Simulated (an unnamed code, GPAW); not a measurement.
# Geometry or basis: what sets the conductance of a Ti chain with an O atom bridging one bond, part 2 of 3

How well does a Ti chain with an O atom bridging one bond conduct once its atoms have relaxed, and how much do cheaper levels lose?

GPAW 26.7.0 and the unnamed code; unnamed-code plane waves; relaxation of the junction with the lead ends held; PAW set soft_1 (the session's first sound run).

So far, transmission at the Fermi level (one spin): step 3 (plane-wave reference (PBE)) 0.470.

### Step 4. GPAW, dzp

Localised orbitals split the wire into layers that couple to their neighbours alone, which is what the Green's function method needs; double zeta with polarisation is the usual level for numbers.

This step: GPAW LCAO, PAW setups; Landauer transmission from Green's functions with principal layers (ASE), zero bias (GPAW 26.7.0).

run.py

```python
import json
import numpy as np
from ase import Atoms
from ase.transport.calculators import TransportCalculator
from gpaw import GPAW, FermiDirac
from gpaw.lcao.tools import get_lcao_hamiltonian
from scipy.linalg import eigh

# The junction with lead layers at both ends, along the third cell vector
device = Atoms(
    ['Ti', 'Ti', 'Ti', 'Ti', 'Ti', 'Ti', 'Ti', 'Ti', 'O', 'Ti', 'Ti', 'Ti', 'Ti', 'Ti', 'Ti', 'Ti', 'Ti'],
    positions=[
        [4.50000, 4.50000, 1.15000],
        [4.50000, 4.50000, 3.45000],
        [4.50000, 4.50000, 5.75000],
        [4.50000, 4.50000, 8.05000],
        [4.50000, 4.50000, 10.35000],
        [4.50000, 4.50000, 12.65000],
        [5.23941, 5.05602, 14.36539],
        [5.57127, 5.29655, 17.92955],
        [5.43594, 5.19485, 19.64818],
        [5.60568, 5.29639, 21.62160],
        [6.00624, 5.54390, 23.47566],
        [4.50000, 4.50000, 24.35000],
        [4.50000, 4.50000, 26.65000],
        [4.50000, 4.50000, 28.95000],
        [4.50000, 4.50000, 31.25000],
        [4.50000, 4.50000, 33.55000],
        [4.50000, 4.50000, 35.85000]],
    cell=[[9.0, 0.0, 0.0], [0.0, 9.0, 0.0], [0.0, 0.0, 37.0]],
    pbc=True)

# One principal layer of the lead: the first 5 atoms of the device
lead = Atoms(
    ['Ti', 'Ti', 'Ti', 'Ti', 'Ti'],
    positions=[
        [4.50000, 4.50000, 1.15000],
        [4.50000, 4.50000, 3.45000],
        [4.50000, 4.50000, 5.75000],
        [4.50000, 4.50000, 8.05000],
        [4.50000, 4.50000, 10.35000]],
    cell=[[9.0, 0.0, 0.0], [0.0, 9.0, 0.0], [0.0, 0.0, 11.5]],
    pbc=True)

settings = dict(mode='lcao', basis='dzp', xc='PBE', h=0.18,
                occupations=FermiDirac(0.1), maxiter=250,
                mixer=dict(beta=0.1, nmaxold=8, weight=100.0),
                convergence=dict(density=0.0001))
energies = np.arange(-2, 2 + 1e-9, 0.025)
eta = 0.0001
n1, n2 = 1, 1
# k and -k transmit alike, so half of the mesh across the current serves
mesh = [(i, j) for i in range(n1) for j in range(n2) if (i, j) <= (-i % n1, -j % n2)]
weights = np.array([1 if (i, j) == (-i % n1, -j % n2) else 2 for i, j in mesh]) / (n1 * n2)


def ground_state(atoms, size, txt):
    atoms.calc = GPAW(kpts={'size': size, 'gamma': True}, symmetry={'tolerance': 1e-3}, txt=txt, **settings)
    atoms.get_potential_energy()
    return atoms.calc.get_fermi_level()


def blocks(atoms, fermi, points, nz, cells):
    """H - E_F S and S between cell 0 and the cells above it, at each point across the current."""
    kz = np.arange(nz) / nz
    calc = atoms.calc.fixed_density(kpts=[(*k, z) for k in points for z in kz], symmetry='off', txt=None)
    H, S = get_lcao_hamiltonian(calc)
    H = (H - fermi * S).reshape(len(H), len(points), nz, *S.shape[1:])
    S = S.reshape(H.shape[1:])
    phases = [np.exp(-2j * np.pi * kz * R) / nz for R in cells]
    return [(np.einsum('skzij,z->ksij', H, p), np.einsum('kzij,z->kij', S, p)) for p in phases]


def pair(a, b):
    return np.block([[a, b], [b.T.conj(), a]])


def count_channels(h, s, cells, nk=240):
    """Half the number of times that the lead's bands cross each energy, unfolded to its shortest repeat."""
    b = len(h) // cells
    bands = []
    for k in (np.arange(nk + 1) + 0.5) / nk:
        hk, sk = h[:b, :b].copy(), s[:b, :b].copy()
        for R in range(1, cells):
            phase, block = np.exp(2j * np.pi * k * R), slice(R * b, (R + 1) * b)
            hk += h[:b, block] * phase + (h[:b, block] * phase).T.conj()
            sk += s[:b, block] * phase + (s[:b, block] * phase).T.conj()
        w, u = eigh(sk)
        x = u[:, w > 1e-5] / w[w > 1e-5]**0.5  # drop near-dependent combinations
        bands.append(np.r_[eigh(x.T.conj() @ hk @ x, eigvals_only=True), [1e9] * (w <= 1e-5).sum()])
    below = np.array(bands)[:, :, None] < energies
    return (below[1:] != below[:-1]).sum((0, 1)) / 2


fermi_lead = ground_state(lead, (1, 1, 10), 'lead.txt')
fermi_device = ground_state(device, (1, 1, 2), 'device.txt')
T, channels, eigen, tail, misfit, shifts = [], [], [], 0.0, 0.0, []
for first in range(0, len(mesh), 384):
    points = [(i / n1, j / n2) for i, j in mesh[first:first + 384]]
    (H0k, S0k), (H1k, S1k), (H2k, _) = blocks(lead, fermi_lead, points, 5, range(3))
    [(Hk, Sk)] = blocks(device, fermi_device, points, 2, [0])
    tail = max(tail, abs(H2k).max())
    for H0, S0, H1, S1, H, S in zip(H0k, S0k, H1k, S1k, Hk, Sk):
        n = len(S0)
        # Shift the lead onto the potential of the device's first layer
        shift = ((H[:, 0, 0] - H0[:, 0, 0]) / S0[0, 0]).real.mean()
        shifts.append(shift)
        misfit = max(misfit, abs(H[:, :n, :n] - H0 - shift * S0).max())
        Tk, Ck, Ek = [], [], []
        for s in range(len(H)):
            t = s % len(H0)  # a lead without moments serves both spins
            h1, s1 = pair(H0[t] + shift * S0, H1[t] + shift * S1), pair(S0, S1)
            leads = dict(h1=h1, s1=s1, energies=energies, eta=eta, eta1=eta, eta2=eta)
            calc = TransportCalculator(h=H[s], s=S, eigenchannels=3, **leads)
            Tk.append(calc.get_transmission())
            Ek.append(np.sort(calc.eigenchannels_ne, axis=0)[::-1])
            Ck.append(count_channels(h1, s1, 10))
        T.append(Tk)
        channels.append(Ck)
        eigen.append(Ek)
T, channels = np.array(T), np.array(channels)
mean, open_channels = np.einsum('kse,k->se', T, weights), np.einsum('kse,k->se', channels, weights)

print(f'basis functions: device {len(S)}, principal layer {n}')
print(f'Fermi level: lead {fermi_lead:.4f} eV, device {fermi_device:.4f} eV; lead shifted by {np.mean(shifts):.4f} eV')
print(f'largest coupling past the next layer {tail:.2e} eV, largest misfit of the first layer {misfit:.3f} eV')
print('  E-E_F (eV)   ' + 'T (one spin)  channels')
for e, t, c in zip(energies, mean.T, open_channels.T):
    print(f'{e:10.3f}  ', *[f'{x:11.4e}' for x in t], *[f'{x:9.4f}' for x in c])

kT = 8.617333e-5 * 300
fine = np.linspace(energies[0], energies[-1], 4001)
both = np.exp(np.interp(fine, energies, np.log(np.maximum(mean.sum(0) * 2 / len(mean), 1e-30))))
fermi = lambda mu: 1 / (1 + np.exp(np.clip((fine - mu) / kT, -200, 200)))
slope = fermi(0) * (1 - fermi(0)) / kT
G = np.trapezoid(both * slope, fine) / 2
seebeck = -np.trapezoid(both * slope * fine, fine) / (2 * G * 300) * 1e6
print(f'conductance at 300 K: {G:.5g} G0 a cell; thermopower {seebeck:.4g} uV/K')
bias = [0.1, 0.2, 0.5, 1.0, 1.5, 2.0]
current = [38.74 * np.trapezoid(both * (fermi(V / 2) - fermi(-V / 2)), fine) for V in bias]
for V, I in zip(bias, current):
    print(f'current from the zero-bias T(E) at {V} V: {I:.5g} uA')
zero = abs(energies).argmin()
json.dump(dict(energies=energies.tolist(), T=mean.tolist(), channels=open_channels.tolist(), G=G, seebeck=seebeck,
               bias=bias, current=current, tail=tail, misfit=misfit, shift=np.mean(shifts), n_device=len(S), n_lead=n,
               fermi=[fermi_lead, fermi_device], energy=device.get_potential_energy(),
               moments=device.get_magnetic_moments().tolist(), mesh=mesh, weights=weights.tolist(),
               T_k=T[:, :, zero].tolist(), eigen=np.array(eigen[0]).tolist()), open('result.json', 'w'))
```

Run with:

```sh
OMP_NUM_THREADS=1 OPENBLAS_NUM_THREADS=1 python run.py
```

Numbers from this step:

| Property | Result |
| --- | --- |
| conductance | 0.4674 G₀ |
| largest coupling past the next principal layer | 1.94e-7 eV |
| largest misfit of the first principal layer | 0.1452 eV |
| shift that aligns the lead | -0.01308 eV |
| basis functions of the junction | 477 |
| basis functions of a principal layer | 145 |
| transmission at the Fermi level (one spin) | 0.4849 |

One spin. Table of transmission, zone mean by energy, zero at the Fermi level:

energy (eV), transmission, zone mean and a bar:
```
   -2.000       0.00 
   -1.900       0.00 
   -1.800       0.01 
   -1.700       0.01 
   -1.600       0.01 
   -1.500       0.02 
   -1.400       0.03 
   -1.300       0.05 #
   -1.200       0.04 #
   -1.100       0.02 
   -1.000       0.08 #
   -0.900       0.10 ##
   -0.800       0.10 ##
   -0.700       0.10 ##
   -0.600       0.09 ##
   -0.500       0.10 ##
   -0.400       0.12 ##
   -0.300       0.16 ###
   -0.200       0.23 ####
   -0.100       0.35 ######
    0.000       0.48 ########
    0.100       0.53 #########
    0.125       0.75 #############
    0.200       0.62 ###########
    0.300       0.63 ###########
    0.400       0.60 ##########
    0.500       0.82 ##############
    0.600       1.49 ##########################
    0.625       1.73 ##############################
    0.700       0.50 #########
    0.800       0.26 #####
    0.900       0.13 ##
    1.000       0.24 ####
    1.100       0.55 #########
    1.200       0.44 ########
    1.300       0.34 ######
    1.400       0.68 ############
    1.425       0.75 #############
    1.500       0.56 ##########
    1.575       0.75 #############
    1.600       0.72 ############
    1.700       0.38 #######
    1.800       0.20 ####
    1.900       0.36 ######
    1.925       0.97 #################
    2.000       0.16 ###
```

Not self-consistent under bias; the bias window is split evenly. Table of current through one cell, from the zero-bias transmission by bias:

```csv
bias (V),"current through one cell, from the zero-bias transmission (μA)"
0.100,3.60
0.200,7.14
0.500,17.3
1.000,32.8
1.500,53.4
2.000,59.3
```

Transmission of the three most open eigenchannels against energy, zero at the Fermi level:

| energy (eV) | channel 1 | channel 2 | channel 3 |
| --- | --- | --- | --- |
| -2.000 | 2.6e-6 | 9.2e-8 | 0 |
| -1.900 | 0.00102 | 1.1e-8 | 0 |
| -1.800 | 0.00569 | 1.5e-8 | 0 |
| -1.700 | 0.00938 | 1.6e-8 | 0 |
| -1.600 | 0.0135 | 1.6e-8 | 0 |
| -1.500 | 0.0194 | 1.6e-8 | 0 |
| -1.400 | 0.0264 | 1.5e-8 | 1.0e-12 |
| -1.300 | 0.0498 | 5.3e-4 | 8.8e-5 |
| -1.200 | 0.0425 | 0.00104 | 3.4e-4 |
| -1.100 | 0.0116 | 0.00416 | 0.00245 |
| -1.000 | 0.0688 | 0.0100 | 0.00271 |
| -0.900 | 0.0853 | 0.0150 | 0.00216 |
| -0.800 | 0.0894 | 0.00944 | 0.00173 |
| -0.700 | 0.0880 | 0.00676 | 0.00142 |
| -0.600 | 0.0896 | 0.00121 | 4.0e-4 |
| -0.500 | 0.0985 | 0.00104 | 0.00103 |
| -0.400 | 0.119 | 0.00116 | 8.8e-4 |
| -0.300 | 0.157 | 0.00126 | 7.2e-4 |
| -0.200 | 0.228 | 0.00145 | 7.4e-4 |
| -0.100 | 0.346 | 0.00182 | 9.6e-4 |
| 0.000 | 0.481 | 0.00250 | 0.00149 |
| 0.100 | 0.494 | 0.0237 | 0.00506 |
| 0.200 | 0.593 | 0.0232 | 0.00410 |
| 0.300 | 0.579 | 0.0398 | 0.00639 |
| 0.400 | 0.487 | 0.0979 | 0.0132 |
| 0.500 | 0.441 | 0.339 | 0.0402 |
| 0.600 | 0.830 | 0.417 | 0.242 |
| 0.700 | 0.340 | 0.0943 | 0.0627 |
| 0.800 | 0.227 | 0.0288 | 0.00742 |
| 0.900 | 0.110 | 0.0194 | 0.00264 |
| 1.000 | 0.163 | 0.0718 | 0.00130 |
| 1.100 | 0.491 | 0.0564 | 6.1e-4 |
| 1.200 | 0.423 | 0.0211 | 3.8e-4 |
| 1.300 | 0.322 | 0.0157 | 2.7e-4 |
| 1.400 | 0.647 | 0.0283 | 1.2e-4 |
| 1.500 | 0.538 | 0.0192 | 4.8e-9 |
| 1.600 | 0.696 | 0.0193 | 4.5e-9 |
| 1.700 | 0.359 | 0.0212 | 4.0e-9 |
| 1.800 | 0.178 | 0.0247 | 3.6e-9 |
| 1.900 | 0.337 | 0.0258 | 3.1e-9 |
| 2.000 | 0.163 | 3.7e-4 | 2.7e-9 |

At the Fermi level T is 0.485 against 0.470 in plane waves. Couplings past the next layer reach 1.9e-7 eV, small enough to drop; the matrix elements of the cell's first layer differ from the bulk lead's by up to 0.15 eV. That layer keeps its own values in the calculation, and only beyond it is the lead taken as perfect. The Fermi levels of lead and junction count from different zeros of potential, one for each periodic cell; with both set to zero, the small remaining shift is what aligns them. By hand: G = 0.4674 × 77.48 μS = 36.2 μS, a resistance of 27.6 kΩ; at 0.1 V a linear junction would pass 3.62 μA, and the integral over the bias window gives 3.60 μA.

### Step 5. Single-zeta polarised basis

One radial function a shell plus polarisation makes the matrices smaller; the question is what that costs.

run.py: that of step 4 with these lines changed.

```diff
@@ -44,3 +44,3 @@
 
-settings = dict(mode='lcao', basis='dzp', xc='PBE', h=0.18,
+settings = dict(mode='lcao', basis='szp(dzp)', xc='PBE', h=0.18,
                 occupations=FermiDirac(0.1), maxiter=250,
```

This step gave:

```yaml
conductance: 0.5044 G₀
largest_coupling_past_the_next_principal_layer: 2.02e-7 eV
largest_misfit_of_the_first_principal_layer: 0.1611 eV
shift_that_aligns_the_lead: -0.004532 eV
basis_functions_of_the_junction: 265
basis_functions_of_a_principal_layer: 80
transmission_at_the_fermi_level_one_spin: 0.5096
```

The conductance, 0.504 G₀, lies 7.9 % above that of the dzp run.

### Step 6. GPAW, sz: basis = "sz(dzp)"

One function for each valence shell of the setup, as for a first survey of a large system.

run.py: that of step 5 with these lines changed.

```diff
@@ -44,3 +44,3 @@
 
-settings = dict(mode='lcao', basis='szp(dzp)', xc='PBE', h=0.18,
+settings = dict(mode='lcao', basis='sz(dzp)', xc='PBE', h=0.18,
                 occupations=FermiDirac(0.1), maxiter=250,
```

This step gave:

- conductance: 0.5064 G₀
- largest coupling past the next principal layer: 2.15e-7 eV
- largest misfit of the first principal layer: 0.1829 eV
- shift that aligns the lead: -0.01602 eV
- basis functions of the junction: 212
- basis functions of a principal layer: 65
- transmission at the Fermi level (one spin): 0.5039

One spin. Table of transmission, zone mean by energy, zero at the Fermi level:

```
energy (eV)  transmission, zone mean
     -2.000                  0.00343
     -1.900                  0.00847
     -1.800                  0.00878
     -1.700                  0.00890
     -1.600                  0.00968
     -1.500                   0.0112
     -1.400                   0.0141
     -1.300                   0.0383
     -1.200                   0.0211
     -1.100                   0.0525
     -1.000                   0.0675
     -0.900                   0.0599
     -0.800                   0.0581
     -0.700                   0.0549
     -0.600                   0.0620
     -0.500                   0.0750
     -0.400                   0.0976
     -0.300                    0.137
     -0.200                    0.206
     -0.100                    0.324
      0.000                    0.504
      0.100                    0.697
      0.125                    0.906
      0.200                    0.677
      0.300                    0.624
      0.400                    0.527
      0.500                    0.782
      0.550                    0.811
      0.600                    0.256
      0.700                    0.227
      0.800                    0.474
      0.900                    0.580
      0.975                    0.918
      1.000                    0.878
      1.100                    0.258
      1.200                    0.218
      1.300                    0.282
      1.400                    0.535
      1.500                    0.520
      1.600                    0.779
      1.700                    0.525
      1.800                    0.680
      1.825                     1.02
      1.900                    0.138
      2.000                   0.0888
```

The conductance, 0.506 G₀, lies 8.3 % above that of the dzp run.

### Step 7. LDA in the dzp basis: xc = "LDA"

Back in the dzp basis, the functional changes from PBE to LDA, to set the spread between functionals beside that between bases.

run.py: that of step 6 with these lines changed.

```diff
@@ -44,3 +44,3 @@
 
-settings = dict(mode='lcao', basis='sz(dzp)', xc='PBE', h=0.18,
+settings = dict(mode='lcao', basis='dzp', xc='LDA', h=0.18,
                 occupations=FermiDirac(0.1), maxiter=250,
```

Numbers from this step:

```
conductance                                    : 0.4858 G₀
largest coupling past the next principal layer : 2.50e-7 eV
largest misfit of the first principal layer    : 0.1545 eV
shift that aligns the lead                     : -0.01386 eV
basis functions of the junction                : 477
basis functions of a principal layer           : 145
transmission at the Fermi level (one spin)     : 0.5011
```

One spin. The transmission, zone mean by energy, zero at the Fermi level:

```
energy (eV)  transmission, zone mean
     -2.000                   9.5e-6
     -1.900                   8.4e-4
     -1.800                  0.00520
     -1.700                  0.00872
     -1.600                   0.0122
     -1.500                   0.0173
     -1.400                   0.0237
     -1.300                   0.0371
     -1.200                   0.0441
     -1.100                   0.0355
     -1.000                   0.0652
     -0.900                   0.0984
     -0.800                    0.108
     -0.700                    0.107
     -0.600                   0.0997
     -0.500                    0.112
     -0.400                    0.136
     -0.300                    0.181
     -0.200                    0.262
     -0.100                    0.390
      0.000                    0.501
      0.100                    0.547
      0.125                    0.906
      0.200                    0.639
      0.300                    0.642
      0.400                    0.648
      0.500                     1.00
      0.600                     1.59
      0.625                     1.71
      0.700                    0.524
      0.800                    0.306
      0.900                    0.107
      1.000                    0.192
      1.100                    0.575
      1.125                    0.679
      1.200                    0.368
      1.300                    0.319
      1.400                    0.637
      1.500                    0.620
      1.575                    0.743
      1.600                    0.709
      1.700                    0.377
      1.800                    0.192
      1.900                    0.324
      1.925                    0.992
      2.000                    0.197
```

The conductance, 0.486 G₀, lies 3.9 % above that of the dzp run.

### Step 8. Without the relaxation: geometry = "as built"

The dzp basis with PBE on the structure as first built shows what the relaxation was worth.

run.py: that of step 7 with these lines changed.

```diff
@@ -18,7 +18,7 @@
         [4.50000, 4.50000, 12.65000],
-        [5.23941, 5.05602, 14.36539],
-        [5.57127, 5.29655, 17.92955],
-        [5.43594, 5.19485, 19.64818],
-        [5.60568, 5.29639, 21.62160],
-        [6.00624, 5.54390, 23.47566],
+        [4.50000, 4.50000, 14.95000],
+        [4.50000, 4.50000, 17.25000],
+        [5.48103, 4.50000, 18.50000],
+        [4.50000, 4.50000, 19.75000],
+        [4.50000, 4.50000, 22.05000],
         [4.50000, 4.50000, 24.35000],
@@ -44,3 +44,3 @@
 
-settings = dict(mode='lcao', basis='dzp', xc='LDA', h=0.18,
+settings = dict(mode='lcao', basis='dzp', xc='PBE', h=0.18,
                 occupations=FermiDirac(0.1), maxiter=250,
```

This step gave:

- conductance: 2.729 G₀
- largest coupling past the next principal layer: 1.94e-7 eV
- largest misfit of the first principal layer: 0.02507 eV
- shift that aligns the lead: 0.005894 eV
- transmission at the Fermi level (one spin): 2.642

The conductance, 2.73 G₀, lies a factor of 5.8 above that of the dzp run.

### Step 9. All levels side by side

Times are wall times on the hardware named with each run. The runs compared:

| no. | run | conductance (G₀) | time | memory (GiB) |
| --- | --- | --- | --- | --- |
| 1 | pw PBE | 0.3718 | 9.6 min | 4.4 |
| 2 | dzp | 0.4674 | - | - |
| 3 | szp | 0.5044 | - | - |
| 4 | sz | 0.5064 | - | - |
| 5 | dzp LDA | 0.4858 | - | - |
| 6 | asbuilt | 2.729 | - | - |

[end of part 2 of 3]

[Logs are printed without paths, hosts, clocks, repeated set-up lines and the standing remarks that a program may print on its own settings, such as how far it seeks lower states.]

[Hosts, paths, dates, database ids (printed as entryN), source tags and the programs' standing remarks are cut or masked in the printed files.]
